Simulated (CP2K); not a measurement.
Consider 3-hydroxypyridine at its PBE geometry (Å).

```xyz
12

O     2.2398    0.7283   -0.3723
C     0.9685    0.2555   -0.1358
C    -0.1156    1.0848   -0.4361
C    -1.3977    0.5964   -0.1922
C    -1.5547   -0.6913    0.3332
N    -0.5182   -1.4985    0.6204
C     0.7144   -1.0217    0.3887
H     2.8788    0.0394   -0.1152
H     0.0565    2.0790   -0.8468
H    -2.2719    1.2099   -0.4101
H    -2.5498   -1.0933    0.5334
H     1.5498   -1.6885    0.6326
```

Method: CP2K XAS_TDP, all-electron GAPW, PBEh(45%), aug-cc-pVDZ, TDA, no relativity.

Predict the bright core excitations at the C K edge.

Leading lines: C2 283.18 eV, C3 281.27 eV, C4 281.40 eV, C5 281.90 eV and C7 281.88 eV. The leading line of an atom is its first one with 35 % of the strongest within 2.5 eV of its lowest line over the strength cut. 

The first six lines of each atom with a strength over 0.0015:

| atom | energy (eV) | states | strength, one atom |
| --- | --- | --- | --- |
| C2 (bonded to 2 C and O) | 283.18 | 1 | 0.0608 |
|  | 286.04 | 1 | 0.0081 |
|  | 286.82 | 1 | 0.0092 |
|  | 287.20 | 1 | 0.0067 |
|  | 287.62 | 1 | 0.0022 |
|  | 287.92 | 1 | 0.0016 |
| C3 (bonded to 2 C and H) | 281.27 | 1 | 0.0504 |
|  | 284.69 | 1 | 0.0109 |
|  | 285.21 | 1 | 0.0018 |
|  | 285.80 | 1 | 0.0032 |
|  | 286.20 | 1 | 0.0016 |
|  | 286.36 | 1 | 0.0020 |
| C4 (bonded to 2 C and H) | 281.40 | 1 | 0.0510 |
|  | 283.28 | 1 | 0.0018 |
|  | 284.44 | 1 | 0.0120 |
|  | 286.07 | 1 | 0.0038 |
|  | 286.12 | 1 | 0.0047 |
|  | 287.18 | 1 | 0.0073 |
| C5 (bonded to C, N and H) | 281.90 | 1 | 0.0536 |
|  | 283.48 | 1 | 0.0019 |
|  | 285.09 | 1 | 0.0104 |
|  | 286.12 | 1 | 0.0020 |
|  | 286.69 | 1 | 0.0019 |
|  | 286.87 | 1 | 0.0017 |
| C7 (bonded to C, N and H) | 281.88 | 1 | 0.0489 |
|  | 284.04 | 1 | 0.0024 |
|  | 284.92 | 1 | 0.0119 |
|  | 285.99 | 1 | 0.0037 |
|  | 286.16 | 1 | 0.0040 |
|  | 286.79 | 2 | 0.0053 |

Lines are vertical, at one geometry, with no vibrational structure. Without a correction of the core level, line positions, and the gaps between valence and Rydberg lines, follow the share of exact exchange. At this level such K lines come out 3 to 6 eV under measured ones. These values hold no scalar relativity, about 0.1 eV for C 1s. Rydberg lines, and the discretised continuum above threshold, depend on the basis and the box.

Measured cost: 2 min on 2 threads of Arm Neoverse V1, shared host (CP2K, core-level spectrum, PBEh(45%), all-electron, C5H5NO, 12 atoms, basis aug-cc-pVDZ).

[Banner, clock and machine lines of the logs are left out without a mark of their own.]

[Logs are printed without paths, hosts, clocks, repeated set-up lines and the standing remarks that a program may print on its own settings, such as how far it seeks lower states.]

[Hosts, paths, dates, database ids (printed as entryN), source tags and the programs' standing remarks are cut or masked in the printed files.]
